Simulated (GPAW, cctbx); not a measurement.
# BP under hydrostatic strain (PBE): the 111 structure factor

Question: how do the X-ray and electron structure factors of 111 follow the lattice constant, and does the bonding part keep its size?

BP (F-43m, 8 atoms in the cube) is run at 7 fixed lattice constants; settings at the smallest: PBE, 600 eV, 9×9×9 k-points, Fermi–Dirac width 0.02 eV. All densities: GPAW, PBE, all-electron density rebuilt from PAW, static atoms, no spin–orbit coupling; “free” means superposed spherical PBE atoms. F and V are absolute values.

| a (Å) | d (Å) | F free (e) | F crystal (e) | ΔF (e) | V free (V) | V crystal (V) | Δρ at the bond midpoint (e/Å³) |
| --- | --- | --- | --- | --- | --- | --- | --- |
| 4.3680 | 2.5219 | 42.96 | 43.83 | +0.86 | 7.193 | 6.827 | +0.29 |
| 4.4362 | 2.5612 | 43.27 | 44.10 | +0.83 | 6.975 | 6.629 | +0.28 |
| 4.4954 | 2.5954 | 43.54 | 44.33 | +0.80 | 6.792 | 6.463 | +0.27 |
| 4.5500 | 2.6269 | 43.78 | 44.55 | +0.77 | 6.628 | 6.315 | +0.27 |
| 4.6091 | 2.6611 | 44.03 | 44.78 | +0.74 | 6.457 | 6.159 | +0.26 |
| 4.7320 | 2.7320 | 44.56 | 45.24 | +0.68 | 6.117 | 5.852 | +0.24 |

**Problem.** Fit |V(111)| of the crystal against a and predict it at a = 4.6683 Å.

Take x = a − 4.6. Least squares by hand for |V| = A + B·x, n = 6: Σx = -0.40930, Σy = 38.2450, Σx² = 0.111602, Σxy = -2.8330. B = (nΣxy − ΣxΣy)/(nΣx² − (Σx)²) = -2.6770, A = (Σy − BΣx)/n = 6.1915. Residuals: +0.014, -0.001, -0.009, -0.010, -0.008, +0.014 V.

At x = 0.0683 the line gives 6.009 V.

A parabola through the same points has an x² coefficient of +0.7471 (r.m.s. residual 0.000, against 0.010 for the line) and gives 6.008 V.

The withheld run gives 6.008 V: the line misses by +0.001 and the parabola by 0.000 V, on a range of 0.975 V across the series. The line's close hit is chance: its residuals are curved and cross zero near this point. Its full row: a (Å) 4.6683, d (Å) 2.6952, F free (e) 44.29, F crystal (e) 45.00, ΔF (e) +0.71, V free (V) 6.290, V crystal (V) 6.008, Δρ at the bond midpoint (e/Å³) +0.25.

|V| falls by 0.122 V, or 1.9 %, for each per cent of expansion. The bonding part ΔF goes from +0.86 e at the smallest cell to +0.68 e at the largest, so it shrinks as the cell expands. In V it is worth -5.1 to -4.3 %.

Measured cost of this study's runs, whether or not they are used above (BP), on shared hosts:

| program | run | level | atoms | k-mesh | cutoff | hardware | runs | wall time |
| --- | --- | --- | --- | --- | --- | --- | --- | --- |
| GPAW | SCF and density | PBE | 2 | 9×9×9 | 600 eV | 4 MPI ranks of Arm Neoverse N1 | 4 | 6.6 to 7.7 s each |
| cctbx | structure factors | – | – | – | – | 1 thread of Arm Neoverse N1 | 7 | 0.4 to 0.49 s each |
| GPAW | SCF and density | PBE | 2 | 8×8×8 | 600 eV | 4 MPI ranks of Arm Neoverse N1 | 3 | 6.4 to 7.2 s each |

Each time is that of one step. Some steps read the files of earlier runs, which need not all be listed here.
